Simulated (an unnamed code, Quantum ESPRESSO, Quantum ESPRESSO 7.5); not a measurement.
**Conductance against width: vacuum gaps between two Mo(110) faces**

Aim: how the conductance falls as the barrier grows, for vacuum gaps between two Mo(110) faces.

Main program and level: Quantum ESPRESSO 7.5; plane-wave DFT, PBE, PseudoDojo norm-conserving pseudopotentials (cross-check by the unnamed code with PAW datasets).

Report form: the programs' logs are mostly left out.

## Step 1: Starting point

The cell holds 16 atoms: 16 Mo. Cell: a = 3.160 Å, b = 2.737 Å, c = 38.017 Å, α = 90.0°, β = 90.0°, γ = 54.7°. It derives from Mo. Regions: left lead, 8 atoms (8 Mo); right lead, 8 atoms (8 Mo). The structure is stacked along c, and the current runs across the ab planes.

## Step 2: Self-consistent run, 4.5 Å

One periodic cell holds a stretch of lead, the junction and more lead; the atoms stay as built.

The input, j0.scf.in:

```
&control
  prefix = 'j0.scf'
  outdir = './out'
  pseudo_dir = './pseudo'
  calculation = 'scf'
  tprnfor = .true.
/
&system
  ibrav = 0
  nat = 16
  ntyp = 1
  ecutwfc = 72
  ecutrho = 288
  occupations = 'smearing'
  smearing = 'mv'
  degauss = 0.01
/
&electrons
  conv_thr = 1e-07
  mixing_beta = 0.25
  electron_maxstep = 120
  mixing_mode = 'local-TF'
/
ATOMIC_SPECIES
  Mo  95.9500  Mo.dojo-sr-pbe-0.4.1-standard.upf
CELL_PARAMETERS angstrom
  3.16000000000000 0.00000000000000 0.00000000000000
  1.58000000000000 2.23445742854949 0.00000000000000
  0.00000000000000 0.00000000000000 38.01686142824235
ATOMIC_POSITIONS crystal
  Mo  0.000000000000 0.000000000000 0.000000000000
  Mo  0.500000000000 0.000000000000 0.058775431338
  Mo  0.000000000000 0.000000000000 0.117550862675
  Mo  0.500000000000 0.000000000000 0.176326294013
  Mo  0.000000000000 0.000000000000 0.235101725351
  Mo  0.500000000000 0.000000000000 0.293877156688
  Mo  0.000000000000 0.000000000000 0.352652588026
  Mo  0.500000000000 0.000000000000 0.411428019364
  Mo  0.000000000000 0.000000000000 0.529796549299
  Mo  0.500000000000 0.000000000000 0.588571980636
  Mo  0.000000000000 0.000000000000 0.647347411974
  Mo  0.500000000000 0.000000000000 0.706122843312
  Mo  0.000000000000 0.000000000000 0.764898274649
  Mo  0.500000000000 0.000000000000 0.823673705987
  Mo  0.000000000000 0.000000000000 0.882449137325
  Mo  0.500000000000 0.000000000000 0.941224568662
K_POINTS automatic
  9 11 1 0 0 0
```

The run is started by

```bash
OMP_NUM_THREADS=1 mpirun -n 8 pw.x -nk 4 -in j0.scf.in > j0.scf.out
```

Read from the output:

```
free energy  : -30595.4823 eV
Fermi energy : 19.62 eV
```

The run needed 15 iterations to bring the estimated error under 1e-07 Ry; the largest force on any atom, held or free, is 0.59 eV/Å.

## Step 3: Transmission with pwcond.x, 4.5 Å

prefixt takes both regions from one run: the lead from 0 to bdl, the scattering region from bdl to bds (units of alat). ikind = 1 puts the same lead on both sides. The program's T_tot counts both spins in a run without spin; the tables below give T per spin.

The input, j0.cond.in:

```
&inputcond
  outdir = './out'
  prefixt = 'j0.scf'
  tran_file = 'j0.cond.dat'
  bdl = 1.4142135633
  bds = 12.0306523513
  ikind = 1
  ewind = 4.0
  epsproj = 1e-05
  nz1 = 7
  energy0 = 0.4
  denergy = -0.4
/
21
  0.00000000 0.00000000 0.01562500
  0.00000000 0.12500000 0.03125000
  0.00000000 0.25000000 0.03125000
  0.00000000 0.37500000 0.03125000
  0.00000000 0.50000000 0.01562500
  0.12500000 0.00000000 0.06250000
  0.12500000 0.25000000 0.06250000
  0.12500000 0.37500000 0.06250000
  0.12500000 0.50000000 0.06250000
  0.25000000 0.00000000 0.06250000
  0.25000000 0.12500000 0.03125000
  0.25000000 0.37500000 0.06250000
  0.25000000 0.50000000 0.06250000
  0.25000000 0.62500000 0.03125000
  0.37500000 0.00000000 0.06250000
  0.37500000 0.12500000 0.06250000
  0.37500000 0.50000000 0.06250000
  0.37500000 0.62500000 0.06250000
  0.50000000 0.00000000 0.03125000
  0.50000000 0.12500000 0.06250000
  0.50000000 0.25000000 0.03125000
3
```

The run is started by

```bash
OMP_NUM_THREADS=1 mpirun -n 8 pwcond.x -in j0.cond.in > j0.cond.out
```

Numbers from this step:

```
lead channels at the Fermi level, one spin : 1
transmission at the Fermi level, one spin  : 0.1409
conductance                                : 0.1409 G₀
```

Per spin; mean over the k mesh across the current. Table of open channels, zone mean by energy, zero at the Fermi level:

```csv
energy (eV),"open channels, zone mean"
-0.400,1.12
0.000,1
0.400,1.25
```

Per spin; mean over the k mesh across the current. Table of transmission, zone mean by energy, zero at the Fermi level:

```csv
energy (eV),"transmission, zone mean"
-0.400,0.139
0.000,0.141
0.400,0.312
```

At 0.000 eV; k in fractions of b1, b2. Transmission by k point:

| k1 | k2 | weight | t | channels |
| --- | --- | --- | --- | --- |
| 0 | 0 | 0.01562 | 0.9687 | 2 |
| 0 | 0.125 | 0.03125 | 0.9987 | 3 |
| 0 | 0.25 | 0.03125 | 0.6368 | 2 |
| 0 | 0.375 | 0.03125 | 0.02615 | 2 |
| 0 | 0.5 | 0.01562 | 0.01647 | 2 |
| 0.125 | 0 | 0.0625 | 0.3589 | 2 |
| 0.125 | 0.25 | 0.0625 | 0.0612 | 2 |
| 0.125 | 0.375 | 0.0625 | 0 | 0 |
| 0.125 | 0.5 | 0.0625 | 0.02244 | 2 |
| 0.25 | 0 | 0.0625 | 0 | 0 |
| 0.25 | 0.125 | 0.03125 | 0.8956 | 1 |
| 0.25 | 0.375 | 0.0625 | 0 | 0 |
| 0.25 | 0.5 | 0.0625 | 0 | 0 |
| 0.25 | 0.625 | 0.03125 | 0.02915 | 1 |
| 0.375 | 0 | 0.0625 | 0.2159 | 2 |
| 0.375 | 0.125 | 0.0625 | 0.01026 | 1 |
| 0.375 | 0.5 | 0.0625 | 0 | 0 |
| 0.375 | 0.625 | 0.0625 | 0 | 0 |
| 0.5 | 0 | 0.03125 | 0.08812 | 2 |
| 0.5 | 0.125 | 0.0625 | 0 | 0 |
| 0.5 | 0.25 | 0.03125 | 0.004101 | 1 |

The run is unpolarised; a magnetic state was not tried, may lie lower and would change T.

## Step 4: The same in the unnamed code, 4.5 Å

As a check, the same structure is run in the unnamed code.

Level of this step: plane-wave DFT, PBE, unnamed-code PAW (unnamed code).

The input, input.yaml:

```yaml
crystal:
  lattice:
    - [3.16, 0.0, 0.0]
    - [1.58, 2.2344574285, 0.0]
    - [0.0, 0.0, 38.0168614282]
  atoms:
    - { symbol: Mo, position: [0.0, 0.0, 0.0] }
    - { symbol: Mo, position: [0.5, 0.0, 0.0587754313] }
    - { symbol: Mo, position: [0.0, 0.0, 0.1175508627] }
    - { symbol: Mo, position: [0.5, 0.0, 0.176326294] }
    - { symbol: Mo, position: [0.0, 0.0, 0.2351017254] }
    - { symbol: Mo, position: [0.5, 0.0, 0.2938771567] }
    - { symbol: Mo, position: [0.0, 0.0, 0.352652588] }
    - { symbol: Mo, position: [0.5, 0.0, 0.4114280194] }
    - { symbol: Mo, position: [0.0, 0.0, 0.5297965493] }
    - { symbol: Mo, position: [0.5, 0.0, 0.5885719806] }
    - { symbol: Mo, position: [0.0, 0.0, 0.647347412] }
    - { symbol: Mo, position: [0.5, 0.0, 0.7061228433] }
    - { symbol: Mo, position: [0.0, 0.0, 0.7648982746] }
    - { symbol: Mo, position: [0.5, 0.0, 0.823673706] }
    - { symbol: Mo, position: [0.0, 0.0, 0.8824491373] }
    - { symbol: Mo, position: [0.5, 0.0, 0.9412245687] }
kpoints:
  mp_grid: { grid: [9, 11, 1] }
hamiltonian:
  xc: pbe
scf:
  occupations: { method: fermi_dirac, width: 0.1 }
  convergence: { dr2_threshold: 1.0e-08 }
output:
  transmission: { leads: [[0, 2]], e_range: [-0.4, 0.4], de: 0.4, kmesh: [8, 8] }
  write_potential: true
  write_density: true
  volumetric_format: npy
  elf: true
```

The run is started by

```bash
dft run input.yaml --threads 8 --pin off --max-ram 16384MiB --backend cpu --events-out ev --progress --plain --runs-dir out
```

It took 30 s on 8 threads; peak memory 2.7 GiB.

Numbers from this step:

| Property | Result |
| --- | --- |
| free energy | -79294.1597 eV |
| energy at zero smearing | -79293.9633 eV |
| smearing term TS | 0.3927 eV |
| Fermi energy | 19.37 eV |
| symmetry operations | 4 |
| transmission at the Fermi level, one spin | 0.1408 |
| step of the lead's Hamiltonian over a period | 2.1 meV |

Per spin; mean over the k mesh across the current. The transmission, zone mean by energy, zero at the Fermi level:

```csv
energy (eV),"transmission, zone mean"
-0.400,0.141
0.000,0.141
0.400,0.310
```

Per spin; mean over the k mesh across the current. Open channels, zone mean against energy, zero at the Fermi level:

```
energy (eV)  open channels, zone mean
     -0.400                      1.12
      0.000                         1
      0.400                      1.25
```

Valence density in the ca plane at fractional y = 0.000, with atoms of Mo within 0.2 Å of it. It is the smooth field of the valence electrons, not physical close to the nuclei.

Ten even steps from '0' (0.0 e/Å³) to '9' (6.5 e/Å³), each cell a mean:
```
00001599510000000000000279830000000159951000
11000133200011100000000023310011100013310001
76300000000267410000000000000147630000000026
99510000001599720000000000000279951000000159
98510000000489620000000000000169941000000148
33100011000133200000000011100023310001100013
00000366310000000000000147620000000136631000
00001699620000000000000289941000000169961000
```
Columns run along c (16.0 Å, from fractional 0.29 to 0.71 of the cell), rows up along a (3.2 Å). Atoms in or near the plane, at fractional coordinates: Mo at (0.29, 0.50), Mo at (0.35, 0.00), Mo at (0.41, 0.50), Mo at (0.53, 0.00), Mo at (0.59, 0.50), Mo at (0.65, 0.00), Mo at (0.71, 0.50).

ELF in the ca plane at fractional y = 0.000, with atoms of Mo within 0.2 Å of it. It is the smooth field of the valence electrons, not physical close to the nuclei.

Values, 5 rows by 16 columns, each cell a mean:
```
0.24 0.36 0.66 0.42 0.26 0.26 0.20 0.09 0.41 0.64 0.35 0.23 0.29 0.62 0.51 0.28
0.61 0.31 0.25 0.31 0.57 0.45 0.10 0.16 0.24 0.27 0.34 0.62 0.38 0.27 0.28 0.50
0.60 0.37 0.30 0.36 0.59 0.56 0.07 0.20 0.36 0.30 0.40 0.60 0.46 0.33 0.33 0.57
0.47 0.29 0.38 0.32 0.45 0.34 0.12 0.13 0.25 0.38 0.32 0.48 0.32 0.36 0.33 0.39
0.29 0.39 0.62 0.45 0.30 0.32 0.23 0.08 0.47 0.61 0.38 0.28 0.32 0.61 0.54 0.31
```
Columns run along c (16.0 Å, from fractional 0.29 to 0.71 of the cell), rows up along a (3.2 Å). Atoms in or near the plane, at fractional coordinates: Mo at (0.29, 0.50), Mo at (0.35, 0.00), Mo at (0.41, 0.50), Mo at (0.53, 0.00), Mo at (0.59, 0.50), Mo at (0.65, 0.00), Mo at (0.71, 0.50).

The unnamed code finds T = 0.141 against pwcond's 0.141.

## Step 5: Self-consistent run, 5.5 Å

Level of this step: plane-wave DFT, PBE, PseudoDojo norm-conserving pseudopotentials (Quantum ESPRESSO 7.5).

The input, j1.scf.in:

```
&control
  prefix = 'j1.scf'
  outdir = './out'
  pseudo_dir = './pseudo'
  calculation = 'scf'
  tprnfor = .true.
/
&system
  ibrav = 0
  nat = 16
  ntyp = 1
  ecutwfc = 72
  ecutrho = 288
  occupations = 'smearing'
  smearing = 'mv'
  degauss = 0.01
/
&electrons
  conv_thr = 1e-07
  mixing_beta = 0.25
  electron_maxstep = 120
  mixing_mode = 'local-TF'
/
ATOMIC_SPECIES
  Mo  95.9500  Mo.dojo-sr-pbe-0.4.1-standard.upf
CELL_PARAMETERS angstrom
  3.16000000000000 0.00000000000000 0.00000000000000
  1.58000000000000 2.23445742854949 0.00000000000000
  0.00000000000000 0.00000000000000 39.01686142824235
ATOMIC_POSITIONS crystal
  Mo  0.000000000000 0.000000000000 0.000000000000
  Mo  0.500000000000 0.000000000000 0.057269020284
  Mo  0.000000000000 0.000000000000 0.114538040568
  Mo  0.500000000000 0.000000000000 0.171807060852
  Mo  0.000000000000 0.000000000000 0.229076081136
  Mo  0.500000000000 0.000000000000 0.286345101420
  Mo  0.000000000000 0.000000000000 0.343614121704
  Mo  0.500000000000 0.000000000000 0.400883141988
  Mo  0.000000000000 0.000000000000 0.541847837729
  Mo  0.500000000000 0.000000000000 0.599116858012
  Mo  0.000000000000 0.000000000000 0.656385878296
  Mo  0.500000000000 0.000000000000 0.713654898580
  Mo  0.000000000000 0.000000000000 0.770923918864
  Mo  0.500000000000 0.000000000000 0.828192939148
  Mo  0.000000000000 0.000000000000 0.885461959432
  Mo  0.500000000000 0.000000000000 0.942730979716
K_POINTS automatic
  9 11 1 0 0 0
```

The run is started by

```bash
OMP_NUM_THREADS=1 mpirun -n 8 pw.x -nk 4 -in j1.scf.in > j1.scf.out
```

Read from the output:

* free energy: -30595.2979 eV
* Fermi energy: 19.01 eV

## Step 6: The open system, 5.5 Å

j1.cond.in is the input of step 3 with these lines changed:

```diff
@@ -2,6 +2,6 @@
   outdir = './out'
-  prefixt = 'j0.scf'
-  tran_file = 'j0.cond.dat'
+  prefixt = 'j1.scf'
+  tran_file = 'j1.cond.dat'
   bdl = 1.4142135633
-  bds = 12.0306523513
+  bds = 12.3471080475
   ikind = 1
```

The run is started by

```bash
OMP_NUM_THREADS=1 mpirun -n 8 pwcond.x -in j1.cond.in > j1.cond.out
```

This step gave:

- transmission at the Fermi level, one spin: 0.1250
- conductance: 0.1250 G₀

Per spin; mean over the k mesh across the current. The transmission, zone mean by energy, zero at the Fermi level:

```
energy (eV)  transmission, zone mean
     -0.400                   0.0932
      0.000                    0.125
      0.400                    0.114
```

The run is unpolarised; a magnetic state was not tried, may lie lower and would change T.

T goes from 0.141 to 0.125, a factor of 1.1.

## Step 7: The same in the unnamed code, 5.5 Å

Level of this step: plane-wave DFT, PBE, unnamed-code PAW (unnamed code).

The input, input.yaml:

```yaml
crystal:
  lattice:
    - [3.16, 0.0, 0.0]
    - [1.58, 2.2344574285, 0.0]
    - [0.0, 0.0, 39.0168614282]
  atoms:
    - { symbol: Mo, position: [0.0, 0.0, 0.0] }
    - { symbol: Mo, position: [0.5, 0.0, 0.0572690203] }
    - { symbol: Mo, position: [0.0, 0.0, 0.1145380406] }
    - { symbol: Mo, position: [0.5, 0.0, 0.1718070609] }
    - { symbol: Mo, position: [0.0, 0.0, 0.2290760811] }
    - { symbol: Mo, position: [0.5, 0.0, 0.2863451014] }
    - { symbol: Mo, position: [0.0, 0.0, 0.3436141217] }
    - { symbol: Mo, position: [0.5, 0.0, 0.400883142] }
    - { symbol: Mo, position: [0.0, 0.0, 0.5418478377] }
    - { symbol: Mo, position: [0.5, 0.0, 0.599116858] }
    - { symbol: Mo, position: [0.0, 0.0, 0.6563858783] }
    - { symbol: Mo, position: [0.5, 0.0, 0.7136548986] }
    - { symbol: Mo, position: [0.0, 0.0, 0.7709239189] }
    - { symbol: Mo, position: [0.5, 0.0, 0.8281929391] }
    - { symbol: Mo, position: [0.0, 0.0, 0.8854619594] }
    - { symbol: Mo, position: [0.5, 0.0, 0.9427309797] }
kpoints:
  mp_grid: { grid: [9, 11, 1] }
hamiltonian:
  xc: pbe
scf:
  occupations: { method: fermi_dirac, width: 0.1 }
  convergence: { dr2_threshold: 1.0e-08 }
output:
  transmission: { leads: [[0, 2]], e_range: [-0.4, 0.4], de: 0.4, kmesh: [8, 8] }
  write_potential: true
  write_density: true
  volumetric_format: npy
```

The run is started by

```bash
dft run input.yaml --threads 8 --pin off --max-ram 16384MiB --backend cpu --events-out ev --progress --plain --runs-dir out
```

Wall time 31 s (8 threads); peak memory 2.8 GiB.

Read from the output:

* free energy: -79293.9755 eV
* energy at zero smearing: -79293.7755 eV
* smearing term TS: 0.3999 eV
* Fermi energy: 18.77 eV
* transmission at the Fermi level, one spin: 0.1263
* step of the lead's Hamiltonian over a period: 2.5 meV

Per spin; mean over the k mesh across the current. The transmission, zone mean by energy, zero at the Fermi level:

```csv
energy (eV),"transmission, zone mean"
-0.400,0.0928
0.000,0.126
0.400,0.114
```

The unnamed code finds T = 0.126 against pwcond's 0.125.

## Step 8: SCF with pw.x, 6.5 Å

Level of this step: plane-wave DFT, PBE, PseudoDojo norm-conserving pseudopotentials (Quantum ESPRESSO 7.5).

The input, j2.scf.in:

```
&control
  prefix = 'j2.scf'
  outdir = './out'
  pseudo_dir = './pseudo'
  calculation = 'scf'
  tprnfor = .true.
/
&system
  ibrav = 0
  nat = 16
  ntyp = 1
  ecutwfc = 72
  ecutrho = 288
  occupations = 'smearing'
  smearing = 'mv'
  degauss = 0.01
/
&electrons
  conv_thr = 1e-07
  mixing_beta = 0.25
  electron_maxstep = 120
  mixing_mode = 'local-TF'
/
ATOMIC_SPECIES
  Mo  95.9500  Mo.dojo-sr-pbe-0.4.1-standard.upf
CELL_PARAMETERS angstrom
  3.16000000000000 0.00000000000000 0.00000000000000
  1.58000000000000 2.23445742854949 0.00000000000000
  0.00000000000000 0.00000000000000 40.01686142824235
ATOMIC_POSITIONS crystal
  Mo  0.000000000000 0.000000000000 0.000000000000
  Mo  0.500000000000 0.000000000000 0.055837898046
  Mo  0.000000000000 0.000000000000 0.111675796092
  Mo  0.500000000000 0.000000000000 0.167513694138
  Mo  0.000000000000 0.000000000000 0.223351592184
  Mo  0.500000000000 0.000000000000 0.279189490230
  Mo  0.000000000000 0.000000000000 0.335027388276
  Mo  0.500000000000 0.000000000000 0.390865286322
  Mo  0.000000000000 0.000000000000 0.553296815632
  Mo  0.500000000000 0.000000000000 0.609134713678
  Mo  0.000000000000 0.000000000000 0.664972611724
  Mo  0.500000000000 0.000000000000 0.720810509770
  Mo  0.000000000000 0.000000000000 0.776648407816
  Mo  0.500000000000 0.000000000000 0.832486305862
  Mo  0.000000000000 0.000000000000 0.888324203908
  Mo  0.500000000000 0.000000000000 0.944162101954
K_POINTS automatic
  9 11 1 0 0 0
```

The run is started by

```bash
OMP_NUM_THREADS=1 mpirun -n 8 pw.x -nk 4 -in j2.scf.in > j2.scf.out
```

Numbers from this step:

```
free energy  : -30595.2612 eV
Fermi energy : 18.42 eV
```

## Step 9: Transmission with pwcond.x, 6.5 Å

j2.cond.in is the input of step 6 with these lines changed:

```diff
@@ -2,6 +2,6 @@
   outdir = './out'
-  prefixt = 'j1.scf'
-  tran_file = 'j1.cond.dat'
+  prefixt = 'j2.scf'
+  tran_file = 'j2.cond.dat'
   bdl = 1.4142135633
-  bds = 12.3471080475
+  bds = 12.6635637437
   ikind = 1
```

The run is started by

```bash
OMP_NUM_THREADS=1 mpirun -n 8 pwcond.x -in j2.cond.in > j2.cond.out
```

Numbers from this step:

```
transmission at the Fermi level, one spin : 0.1138
conductance                               : 0.1138 G₀
```

Per spin; mean over the k mesh across the current. The transmission, zone mean by energy, zero at the Fermi level:

```
energy (eV)  transmission, zone mean
     -0.400                   0.0215
      0.000                    0.114
      0.400                   0.0180
```

At 0.000 eV; k in fractions of b1, b2. Transmission by k point:

```csv
k1,k2,weight,t,channels
0,0,0.01562,0.2108,2
0,0.125,0.03125,0.07415,3
0,0.25,0.03125,0.0125,2
0,0.375,0.03125,3.78e-5,2
0,0.5,0.01562,2.54e-5,2
0.125,0,0.0625,0.6875,2
0.125,0.25,0.0625,0.9657,2
0.125,0.375,0.0625,0,0
0.125,0.5,0.0625,4.16e-5,2
0.25,0,0.0625,0,0
0.25,0.125,0.03125,0.1401,1
0.25,0.375,0.0625,0,0
0.25,0.5,0.0625,0,0
0.25,0.625,0.03125,3.58e-5,1
0.375,0,0.0625,0.001591,2
0.375,0.125,0.0625,2.23e-4,1
0.375,0.5,0.0625,0,0
0.375,0.625,0.0625,0,0
0.5,0,0.03125,2.65e-4,2
0.5,0.125,0.0625,0,0
0.5,0.25,0.03125,2.25e-6,1
```

The run is unpolarised; a magnetic state was not tried, may lie lower and would change T.

T goes from 0.125 to 0.114, a factor of 1.1.

## Step 10: The same in the unnamed code, 6.5 Å

Level of this step: plane-wave DFT, PBE, unnamed-code PAW (unnamed code).

The input, input.yaml:

```yaml
crystal:
  lattice:
    - [3.16, 0.0, 0.0]
    - [1.58, 2.2344574285, 0.0]
    - [0.0, 0.0, 40.0168614282]
  atoms:
    - { symbol: Mo, position: [0.0, 0.0, 0.0] }
    - { symbol: Mo, position: [0.5, 0.0, 0.055837898] }
    - { symbol: Mo, position: [0.0, 0.0, 0.1116757961] }
    - { symbol: Mo, position: [0.5, 0.0, 0.1675136941] }
    - { symbol: Mo, position: [0.0, 0.0, 0.2233515922] }
    - { symbol: Mo, position: [0.5, 0.0, 0.2791894902] }
    - { symbol: Mo, position: [0.0, 0.0, 0.3350273883] }
    - { symbol: Mo, position: [0.5, 0.0, 0.3908652863] }
    - { symbol: Mo, position: [0.0, 0.0, 0.5532968156] }
    - { symbol: Mo, position: [0.5, 0.0, 0.6091347137] }
    - { symbol: Mo, position: [0.0, 0.0, 0.6649726117] }
    - { symbol: Mo, position: [0.5, 0.0, 0.7208105098] }
    - { symbol: Mo, position: [0.0, 0.0, 0.7766484078] }
    - { symbol: Mo, position: [0.5, 0.0, 0.8324863059] }
    - { symbol: Mo, position: [0.0, 0.0, 0.8883242039] }
    - { symbol: Mo, position: [0.5, 0.0, 0.944162102] }
kpoints:
  mp_grid: { grid: [9, 11, 1] }
hamiltonian:
  xc: pbe
scf:
  occupations: { method: fermi_dirac, width: 0.1 }
  convergence: { dr2_threshold: 1.0e-08 }
output:
  transmission: { leads: [[0, 2]], e_range: [-0.4, 0.4], de: 0.4, kmesh: [8, 8] }
  write_potential: true
  write_density: true
  volumetric_format: npy
  elf: true
```

The run is started by

```bash
dft run input.yaml --threads 8 --pin off --max-ram 16384MiB --backend cpu --events-out ev --progress --plain --runs-dir out
```

Wall time 34 s (8 threads); peak memory 2.9 GiB.

Numbers from this step:

* free energy: -79293.9405 eV
* energy at zero smearing: -79293.7389 eV
* smearing term TS: 0.4032 eV
* Fermi energy: 18.19 eV
* transmission at the Fermi level, one spin: 0.1130
* step of the lead's Hamiltonian over a period: 0.8 meV

Per spin; mean over the k mesh across the current. Table of transmission, zone mean by energy, zero at the Fermi level:

```
energy (eV)  transmission, zone mean
     -0.400                   0.0215
      0.000                    0.113
      0.400                   0.0180
```

The unnamed code finds T = 0.113 against pwcond's 0.114.

(Part 1 of 2 ends here.)

[Logs are printed without paths, hosts, clocks, repeated set-up lines and the standing remarks that a program may print on its own settings, such as how far it seeks lower states.]

[Hosts, paths, dates, database ids (printed as entryN), source tags and the programs' standing remarks are cut or masked in the printed files.]

[Maps of the electrostatic potential energy from the unnamed code leave out the sawtooth potential of an applied field or a dipole correction, so their vacuum need not be flat; planar profiles and work functions include it.]
